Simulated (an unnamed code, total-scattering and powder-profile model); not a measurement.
**A powder scan of NiSn5**

Simulated profile: kinematic lines, pseudo-Voigt shape with a Gaussian part from the instrument and a Lorentzian part 0.9λ/(D cos θ) + 4ε tan θ from the sample; no absorption or asymmetry.

Set-up: Cu Kα1 X-rays, λ = 1.5406 Å; 5° to 60° in steps of 0.013°; instrument width H² = U tan²θ + V tan θ + W with U = 0.0221, V = -0.00377, W = 0.0107 deg²; strongest peak 30000 counts, Poisson noise, background 2 % of it at low angle. The phase is pure NiSn5. A made-up structure: cell and coordinates come from a PBEsol relaxation of a made-up starting structure. Peaks picked from the smoothed scan:

```csv
2θ (°),height,FWHM (°)
6.101,4.8,0.104
12.205,0.7,0.115
30.876,59.7,0.112
31.516,2.8,0.113
33.328,23.6,0.108
36.175,100.0,0.109
37.239,6.1,0.111
39.865,9.3,0.112
43.740,1.5,0.112
44.227,15.8,0.116
49.133,5.9,0.116
50.395,0.8,0.132
54.502,3.0,0.124
54.936,22.8,0.123
57.215,0.7,0.135
```

Picked widths are read at half the prominence, so those of peaks with close neighbours or at the end of the range are artefacts.

**Task.** Index the well-separated peaks and refine the cell.

On hexagonal axes (1/d² = 4(h² + hk + k²)/(3a²) + l²/c²) the peaks free of neighbours at other d are 6.101° = 001, 31.516° = 101, 33.328° = 102, 36.175° = 103, 37.239° = 006, 39.865° = 104, 44.227° = 105, 49.133° = 106, 54.502° = 107, 54.936° = 110. Least squares on the picked positions gives a = 3.3401 Å, c = 14.4759 Å, r.m.s. 0.0010° in 2θ. The other picked peaks are weak, overlap or lie at the end of the range, and are left out of the fit.

The simulation used a = 3.3403 Å, c = 14.4757 Å in P-6m2, with an ideal sample; 17 lines above 0.2 % of the strongest lie in the range and 15 maxima were picked. The fitted edges miss the true ones by up to 0.0002 Å.

In the true structure no condition holds for general hkl: the lattice is primitive. The space group sets no further condition on zones or rows. Absences alone leave P3, P-3, P312, P321, P3m1, P31m, P-31m, P-3m1, P6, P-6, P6/m, P622, P6mm, P-6m2, P-62m and P6/mmm; intensities must choose among them.

Run time: 1.9 min on 4 threads of Arm Neoverse V1, shared host (unnamed code, cell relaxation, PBEsol, spin-polarised, NiSn5, 6 atoms, k-mesh 9×9×2, cutoff 420 eV).

[Logs are printed without paths, hosts, clocks, repeated set-up lines and the standing remarks that a program may print on its own settings, such as how far it seeks lower states.]

[A formula made up here can match a known compound.]
